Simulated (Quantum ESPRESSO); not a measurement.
# BN (2H polytype, cell built by hand): band edges, effective masses and transport, part 3 of 5

How do electrons and holes move in BN (2H polytype, cell built by hand)? Find the band edges, their curvature and the transport coefficients against doping.

Quantum ESPRESSO 7.5; DFT PBEsol, scalar-relativistic, plane waves, GBRV ultrasoft pseudopotentials.

So far, gap on the ground-state mesh (eV): step 2 (a first look on a coarse mesh) 5.02; step 3 (relaxation) 4.95. The relaxed cell has a = 2.542, c = 4.205 Å (conventional setting).

### Step 4. Ground state

The self-consistent density of the unstrained cell, on which its band runs build.

scf.in reads:

```
&CONTROL
  calculation = 'scf'
  prefix      = 'x'
  outdir      = './tmp'
  pseudo_dir  = './pseudo'
  tprnfor     = .true.
  tstress     = .true.
/
&SYSTEM
  ibrav       = 0
  nat         = 4
  ntyp        = 2
  ecutwfc     = 45.0
  ecutrho     = 270.0
  occupations = 'fixed'
  nbnd        = 10
/
&ELECTRONS
  conv_thr         = 1.0d-12
  mixing_beta      = 0.7
  electron_maxstep = 100
/
ATOMIC_SPECIES
 B      10.8100  B.upf
 N      14.0070  N.upf
CELL_PARAMETERS angstrom
     2.542223034    0.000000000    0.000000000
    -1.271111517    2.201629729    0.000000000
     0.000000000    0.000000000    4.205234747
ATOMIC_POSITIONS crystal
 B      0.333333333   0.666666667   0.000268595
 B      0.666666667   0.333333333   0.500268595
 N      0.333333333   0.666666667   0.374731405
 N      0.666666667   0.333333333   0.874731405
K_POINTS automatic
 9 9 6 0 0 0
```

Launch:

```bash
$ OMP_NUM_THREADS=1 mpirun -n 4 pw.x -nk 4 -in scf.in > scf.out
```

Log:

```text
[banner, memory and clock lines left out]
Program PWSCF v.7.5

     Message from routine setup:
     using ibrav=0 with symmetry is DISCOURAGED, use correct ibrav instead

     G-vector sticks info

     bravais-lattice index     =            0
     lattice parameter (alat)  =       4.8041  a.u.
     unit-cell volume          =     158.8345 (a.u.)^3
     number of atoms/cell      =            4
     number of atomic types    =            2
     number of electrons       =        16.00
     number of Kohn-Sham states=           10
     kinetic-energy cutoff     =      45.0000  Ry
     charge density cutoff     =     270.0000  Ry
     scf convergence threshold =      1.0E-12
     mixing beta               =       0.7000
     number of iterations used =            8  plain     mixing
     Exchange-correlation= SLA  PW   PSX  PSC
                           (   1   4  10   8   0   0   0)

     celldm(1)=   4.804105  celldm(2)=   0.000000  celldm(3)=   0.000000
     celldm(4)=   0.000000  celldm(5)=   0.000000  celldm(6)=   0.000000

     crystal axes: (cart. coord. in units of alat)
               a(1) = (   1.000000   0.000000   0.000000 )
               a(2) = (  -0.500000   0.866025   0.000000 )
               a(3) = (   0.000000   0.000000   1.654156 )

     reciprocal axes: (cart. coord. in units 2 pi/alat)
               b(1) = (  1.000000  0.577350 -0.000000 )
               b(2) = (  0.000000  1.154701  0.000000 )
               b(3) = (  0.000000 -0.000000  0.604538 )

     PseudoPot. # 1 for B  read from file:
     ./pseudo/B.upf
     Pseudo is Ultrasoft + core correction, Zval =  3.0
     Using radial grid of  781 points,  4 beta functions with:
                l(1) =   0
                l(2) =   0
                l(3) =   1
                l(4) =   1
     Q(r) pseudized with  8 coefficients,  rinner =    1.100   1.100   1.100

     PseudoPot. # 2 for N  read from file:
     ./pseudo/N.upf
     Pseudo is Ultrasoft + core correction, Zval =  5.0
     Using radial grid of  729 points,  4 beta functions with:
                l(1) =   0
                l(2) =   0
                l(3) =   1
                l(4) =   1
     Q(r) pseudized with  8 coefficients,  rinner =    0.900   0.900   0.900

     atomic species   valence    mass     pseudopotential
     B                 3.00    10.81000     B ( 1.00)
     N                 5.00    14.00700     N ( 1.00)

     12 Sym. Ops. (no inversion) found ( 6 have fractional translation)

   Cartesian axes

     site n.     atom                  positions (alat units)
         1        B      tau(   1) = (  -0.0000000   0.5773503   0.0004443  )
         2        B      tau(   2) = (   0.5000000   0.2886751   0.8275225  )
         3        N      tau(   3) = (  -0.0000000   0.5773503   0.6198644  )
         4        N      tau(   4) = (   0.5000000   0.2886751   1.4469426  )

     number of k points=    48
                       cart. coord. in units 2pi/alat
        k(    1) = (   0.0000000   0.0000000   0.0000000), wk =   0.0041152
        k(    2) = (   0.0000000   0.0000000   0.1007563), wk =   0.0082305
        k(    3) = (   0.0000000   0.0000000   0.2015126), wk =   0.0082305
        k(    4) = (   0.0000000   0.0000000  -0.3022689), wk =   0.0041152
        k(    5) = (   0.0000000   0.1283001   0.0000000), wk =   0.0246914
        k(    6) = (   0.0000000   0.1283001   0.1007563), wk =   0.0493827
        k(    7) = (   0.0000000   0.1283001   0.2015126), wk =   0.0493827
        k(    8) = (   0.0000000   0.1283001  -0.3022689), wk =   0.0246914
        k(    9) = (   0.0000000   0.2566001   0.0000000), wk =   0.0246914
        k(   10) = (   0.0000000   0.2566001   0.1007563), wk =   0.0493827
        k(   11) = (   0.0000000   0.2566001   0.2015126), wk =   0.0493827
        k(   12) = (   0.0000000   0.2566001  -0.3022689), wk =   0.0246914
        k(   13) = (   0.0000000   0.3849002   0.0000000), wk =   0.0246914
        k(   14) = (   0.0000000   0.3849002   0.1007563), wk =   0.0493827
        k(   15) = (   0.0000000   0.3849002   0.2015126), wk =   0.0493827
        k(   16) = (   0.0000000   0.3849002  -0.3022689), wk =   0.0246914
[...]
k(   41) = (   0.2222222   0.5132002   0.0000000), wk =   0.0493827
        k(   42) = (   0.2222222   0.5132002   0.1007563), wk =   0.0987654
        k(   43) = (   0.2222222   0.5132002   0.2015126), wk =   0.0987654
        k(   44) = (   0.2222222   0.5132002  -0.3022689), wk =   0.0493827
        k(   45) = (   0.3333333   0.5773503   0.0000000), wk =   0.0082305
        k(   46) = (   0.3333333   0.5773503   0.1007563), wk =   0.0164609
        k(   47) = (   0.3333333   0.5773503   0.2015126), wk =   0.0164609
        k(   48) = (   0.3333333   0.5773503  -0.3022689), wk =   0.0082305

     Dense  grid:    11897 G-vectors     FFT dimensions: (  25,  25,  48)

     Smooth grid:     6459 G-vectors     FFT dimensions: (  24,  24,  36)

     Initial potential from superposition of free atoms

     starting charge      15.9994, renormalised to      16.0000
     Starting wfcs are   16 randomized atomic wfcs

     per-process dynamical memory:    12.7 Mb

     Self-consistent Calculation

     iteration #  1     ecut=    45.00 Ry     beta= 0.70
     Davidson diagonalization with overlap
     ethr =  1.00E-02,  avg # of iterations =  2.3

     total energy              =     -53.16126426 Ry
     estimated scf accuracy    <       0.42864551 Ry

     iteration #  2     ecut=    45.00 Ry     beta= 0.70
     Davidson diagonalization with overlap
     ethr =  2.68E-03,  avg # of iterations =  2.0

     total energy              =     -53.27242616 Ry
     estimated scf accuracy    <       0.12790316 Ry

     iteration #  3     ecut=    45.00 Ry     beta= 0.70
     Davidson diagonalization with overlap
     ethr =  7.99E-04,  avg # of iterations =  2.1

     total energy              =     -53.28979045 Ry
     estimated scf accuracy    <       0.00250611 Ry

     iteration #  4     ecut=    45.00 Ry     beta= 0.70
     Davidson diagonalization with overlap
     ethr =  1.57E-05,  avg # of iterations =  5.3

     total energy              =     -53.29072561 Ry
     estimated scf accuracy    <       0.00182773 Ry

     iteration #  5     ecut=    45.00 Ry     beta= 0.70
     Davidson diagonalization with overlap
     ethr =  1.14E-05,  avg # of iterations =  2.0

     total energy              =     -53.29120954 Ry
     estimated scf accuracy    <       0.00009471 Ry

     iteration #  6     ecut=    45.00 Ry     beta= 0.70
     Davidson diagonalization with overlap
     ethr =  5.92E-07,  avg # of iterations =  1.8

[...]
estimated scf accuracy    <       0.00000006 Ry

     iteration #  9     ecut=    45.00 Ry     beta= 0.70
     Davidson diagonalization with overlap
     ethr =  7.59E-11,  avg # of iterations =  2.7

     total energy              =     -53.29121474 Ry
     estimated scf accuracy    <          1.3E-09 Ry

     iteration # 10     ecut=    45.00 Ry     beta= 0.70
     Davidson diagonalization with overlap
     ethr =  8.28E-12,  avg # of iterations =  3.0

     total energy              =     -53.29121474 Ry
     estimated scf accuracy    <          4.9E-10 Ry

     iteration # 11     ecut=    45.00 Ry     beta= 0.70
     Davidson diagonalization with overlap
     ethr =  3.05E-12,  avg # of iterations =  1.6

     total energy              =     -53.29121474 Ry
     estimated scf accuracy    <          4.4E-11 Ry

     iteration # 12     ecut=    45.00 Ry     beta= 0.70
     Davidson diagonalization with overlap
     ethr =  2.75E-13,  avg # of iterations =  3.0

     total energy              =     -53.29121474 Ry
     estimated scf accuracy    <          2.4E-11 Ry

     iteration # 13     ecut=    45.00 Ry     beta= 0.70
     Davidson diagonalization with overlap
     ethr =  1.50E-13,  avg # of iterations =  1.7

     total energy              =     -53.29121474 Ry
     estimated scf accuracy    <          1.5E-12 Ry

     iteration # 14     ecut=    45.00 Ry     beta= 0.70
     Davidson diagonalization with overlap
     ethr =  1.00E-13,  avg # of iterations =  1.0

     total energy              =     -53.29121474 Ry
     estimated scf accuracy    <          1.1E-12 Ry

     iteration # 15     ecut=    45.00 Ry     beta= 0.70
     Davidson diagonalization with overlap
     ethr =  1.00E-13,  avg # of iterations =  1.0

     End of self-consistent calculation

          k = 0.0000 0.0000 0.0000 (   785 PWs)   bands (ev):

    -9.1211  -4.8980   0.2953   9.2048   9.2048  11.0684  11.3510  11.3510
    19.6816  19.6816

          k = 0.0000 0.0000 0.1008 (   797 PWs)   bands (ev):

    -8.9535  -5.4837   1.1777   9.3233   9.3233  10.1642  11.1723  11.1723
    19.8811  19.8812

          k = 0.0000 0.0000 0.2015 (   803 PWs)   bands (ev):

    -8.4565  -6.5992   3.1613   8.0629   9.6612   9.6612  10.7180  10.7180
    20.4362  20.4363

          k = 0.0000 0.0000-0.3023 (   820 PWs)   bands (ev):

    -7.6519  -7.6519   5.5767   5.5767  10.1614  10.1614  10.1614  10.1614
    20.8268  20.8271

          k = 0.0000 0.1283 0.0000 (   795 PWs)   bands (ev):

    -8.8507  -4.6907   0.5633   8.0180   8.7187  10.3677  10.8010  11.0716
    19.2826  20.2059

          k = 0.0000 0.1283 0.1008 (   797 PWs)   bands (ev):

    -8.6844  -5.2602   1.4182   8.1478   8.8454   9.7747  10.4232  10.8691
    19.3415  20.4419

          k = 0.0000 0.1283 0.2015 (   799 PWs)   bands (ev):

    -8.1915  -6.3551   3.3429   7.9644   8.5447   9.2080   9.7896  10.3613
    19.7991  20.9293

          k = 0.0000 0.1283-0.3023 (   796 PWs)   bands (ev):

    -7.3946  -7.3946   5.6619   5.6619   9.1114   9.1114   9.7498   9.7498
    20.5418  20.5418

          k = 0.0000 0.2566 0.0000 (   807 PWs)   bands (ev):

    -8.0549  -4.1251   1.3479   5.4964   7.7356   8.1801   9.9914  10.3835
    18.6919  20.7171

          k = 0.0000 0.2566 0.1008 (   805 PWs)   bands (ev):

    -7.8934  -4.6366   2.0847   5.6766   7.7467   7.8738   9.7472  10.1465
    18.6009  20.5081

          k = 0.0000 0.2566 0.2015 (   804 PWs)   bands (ev):

    -7.4155  -5.6560   3.7021   6.2028   6.8100   8.2715   8.7651   9.5617
    18.7674  20.1605

          k = 0.0000 0.2566-0.3023 (   802 PWs)   bands (ev):

    -6.6470  -6.6470   5.3849   5.3849   7.3693   7.3693   8.8722   8.8722
    19.4334  19.4334

          k = 0.0000 0.3849 0.0000 (   813 PWs)   bands (ev):

    -6.7998  -3.4703   2.5417   3.0724   5.7899   6.8588   8.6665   9.6839
    18.2065  20.0892

          k = 0.0000 0.3849 0.1008 (   818 PWs)   bands (ev):

    -6.6500  -3.8395   2.4357   3.8982   5.3325   7.0038   8.8187   9.4259
    18.1102  19.5739

          k = 0.0000 0.3849 0.2015 (   811 PWs)   bands (ev):

    -6.2105  -4.6569   2.7249   4.2438   5.6437   7.4225   8.5443   8.7947
    17.9996  19.0936

          k = 0.0000 0.3849-0.3023 (   810 PWs)   bands (ev):

    -5.5168  -5.5168   3.3817   3.3817   7.3221   7.3221   8.0584   8.0584
    18.4640  18.4640

          k = 0.0000 0.5132 0.0000 (   816 PWs)   bands (ev):

[...]
k = 0.0000 0.5132 0.1008 (   813 PWs)   bands (ev):

[...]
k = 0.0000 0.5132 0.2015 (   805 PWs)   bands (ev):

[...]
k = 0.0000 0.5132-0.3023 (   812 PWs)   bands (ev):

[...]
k = 0.1111 0.1925 0.0000 (   799 PWs)   bands (ev):

[...]
k = 0.1111 0.1925-0.3023 (   802 PWs)   bands (ev):

[...]
k = 0.1111 0.3208-0.3023 (   814 PWs)   bands (ev):

[...]
k = 0.1111 0.4491-0.3023 (   808 PWs)   bands (ev):

[...]
k = 0.1111 0.5774-0.3023 (   808 PWs)   bands (ev):

[...]
k = 0.2222 0.3849 0.1008 (   805 PWs)   bands (ev):

[...]
k = 0.2222 0.3849 0.2015 (   810 PWs)   bands (ev):

[...]
k = 0.2222 0.3849-0.3023 (   822 PWs)   bands (ev):

[...]
k = 0.2222 0.5132 0.0000 (   820 PWs)   bands (ev):

    -4.7255  -3.2775   2.2612   3.6839   4.5827   4.8498   6.7673   7.0709
    17.0272  22.1995

          k = 0.2222 0.5132 0.1008 (   814 PWs)   bands (ev):

    -4.6231  -3.3487   2.1290   3.2528   4.2761   5.6051   6.5386   7.5649
    17.6530  21.8911

          k = 0.2222 0.5132 0.2015 (   812 PWs)   bands (ev):

    -4.3391  -3.5799   1.9414   2.6915   4.1547   5.5873   7.1335   8.2744
    18.9910  20.7214

          k = 0.2222 0.5132-0.3023 (   802 PWs)   bands (ev):

    -3.9489  -3.9489   2.1284   2.1284   4.7375   4.7375   8.1571   8.1571
    19.8496  19.8496

          k = 0.3333 0.5774 0.0000 (   801 PWs)   bands (ev):

    -3.7309  -3.7309   1.9597   4.1052   4.1052   5.8251   5.8627   5.8627
    16.3005  24.8554

          k = 0.3333 0.5774 0.1008 (   819 PWs)   bands (ev):

    -3.6938  -3.6938   2.1386   3.4781   3.4781   5.4154   6.6579   6.6579
    17.0511  23.2593

          k = 0.3333 0.5774 0.2015 (   807 PWs)   bands (ev):

    -3.6159  -3.6159   2.6621   2.7307   2.7307   4.4849   7.7831   7.7831
    18.9556  21.3978

          k = 0.3333 0.5774-0.3023 (   798 PWs)   bands (ev):

    -3.5750  -3.5750   2.4453   2.4453   3.4823   3.4823   8.2841   8.2841
    20.6332  20.6333

     highest occupied, lowest unoccupied level (ev):    11.3510   16.3005

!    total energy              =     -53.29121474 Ry
     estimated scf accuracy    <          6.2E-14 Ry

     The total energy is the sum of the following terms:
     one-electron contribution =       9.16797162 Ry
     hartree contribution      =       7.16916470 Ry
     xc contribution           =     -16.94865304 Ry
     ewald contribution        =     -52.67969801 Ry

     convergence has been achieved in  15 iterations

     Forces acting on atoms (cartesian axes, Ry/au):

     atom    1 type  1   force =    -0.00000000   -0.00000000    0.00000251
     atom    2 type  1   force =     0.00000000    0.00000000    0.00000251
     atom    3 type  2   force =     0.00000000    0.00000000   -0.00000251
     atom    4 type  2   force =     0.00000000    0.00000000   -0.00000251

     Total force =     0.000005     Total SCF correction =     0.000000

     Computing stress (Cartesian axis) and pressure

          total   stress  (Ry/bohr**3)                   (kbar)     P=        0.04
   0.00000048  -0.00000000   0.00000000            0.07       -0.00        0.00
   0.00000000   0.00000048   0.00000000            0.00        0.07        0.00
  -0.00000000  -0.00000000  -0.00000022           -0.00       -0.00       -0.03

     XML data file, charge density, pseudopotentials, collected wavefunctions
```

It took 3.7 s on 4 MPI ranks of Arm Neoverse V1, shared host; peak memory 0.08 GiB.

Numbers from this step:

```yaml
pressure: 0.003667 GPa
```

At this level the gap is 4.95 eV on the k-mesh of the self-consistent run, which can miss the band edges.

(Continued in part 4 of 5.)

[Launcher and loader lines and one remark on files are left out of these logs.]

[Logs are printed without paths, hosts, clocks, repeated set-up lines and the standing remarks that a program may print on its own settings, such as how far it seeks lower states.]

[Hosts, paths, dates, database ids (printed as entryN), source tags and the programs' standing remarks are cut or masked in the printed files.]
